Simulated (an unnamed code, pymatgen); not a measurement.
## Thermal motion in the pattern of RbCd₄N₃

Space group R-3m (no. 166), a = 3.7872 Å, c = 33.8768 Å.

| site | atom | x | y | z |
| --- | --- | --- | --- | --- |
| 6c | Cd | 0 | 0 | 0.6971 |
| 6c | Cd | 0 | 0 | 0.9093 |
| 3b | Rb | 2/3 | 1/3 | 5/6 |
| 3a | N | 0 | 0 | 0 |
| 6c | N | 0 | 0 | 0.7653 |

The structure is made up (other elements in a known structure type) and was relaxed with DFT (PBEsol) in that symmetry; it need not be stable.

These are simulated lines (pymatgen; kinematic powder X-ray diffraction, neutral independent atoms without anomalous dispersion, Lorentz-polarisation factor of an unpolarised beam without monochromator). In this Laue class inequivalent planes fall at the same angle; a line is named by one strong member, which may differ between radiations.

Radiation: Cu Kα (mean) X-rays, λ = 1.54184 Å; lines of intensity 2 or more, those present in all columns. Columns: (0) no thermal factor; (1) isotropic B of 0.94 Å² (Cd), 0.87 Å² (Rb) and 1.57 Å² (N); (2) isotropic B of 1.88 Å² (Cd), 1.74 Å² (Rb) and 3.14 Å² (N); (3) larger B, to be found. The cell is held.

```
2θ (°)     hkl  s² (Å⁻²)  I (0)  I (1)  I (2)  I (3)
 30.28     015    0.0287  100.0  100.0  100.0  100.0
 31.70  0 0 12    0.0314    2.8    2.7    2.7    2.6
 34.59     018    0.0372    3.9    3.8    3.8    3.7
 38.19  1 0 10    0.0450   51.7   50.1   48.5   45.5
 39.92  0 0 15    0.0490   13.1   12.6   12.1   11.1
 44.40  1 0 13    0.0601    9.0    8.4    7.8    6.7
 48.05     110    0.0697   35.2   32.4   29.8   25.2
 57.85     205    0.0984   15.4   13.6   12.0    9.3
 61.63  0 1 20    0.1104    7.4    6.3    5.5    4.0
 62.97  0 2 10    0.1147   11.3    9.6    8.2    5.9
 64.19  1 1 15    0.1187   18.2   15.3   12.9    9.2
```

**Question.** What mean B follows from the first and last columns?

ln(I/I₀) falls as −2B s², with s = sin θ/λ. The slope over the lines that keep I > 1.5 is -7.42 Å², so B ≈ 3.71 Å². The last column used isotropic B of 3.76 Å² (Cd), 3.48 Å² (Rb) and 6.28 Å² (N); the stronger scatterers weigh most. In terms of ⟨u²⟩ = B/8π², that is 0.0470 Å².

Wall times in the study that this comes from, which may hold more runs than are used here (RbCd4N3), all on 4 threads of Arm Neoverse V2, shared host:

| program | run | level | atoms | k-mesh | cutoff | runs | wall time |
| --- | --- | --- | --- | --- | --- | --- | --- |
| pymatgen | X-ray powder pattern | – | – | – | – | 4 | 1.2 s each |
| unnamed code | cell relaxation | PBEsol | 8 | 7×7×7 | 420 eV | 1 | 50 s |

[Logs are printed without paths, hosts, clocks, repeated set-up lines and the standing remarks that a program may print on its own settings, such as how far it seeks lower states.]

[A formula made up here can match a known compound.]
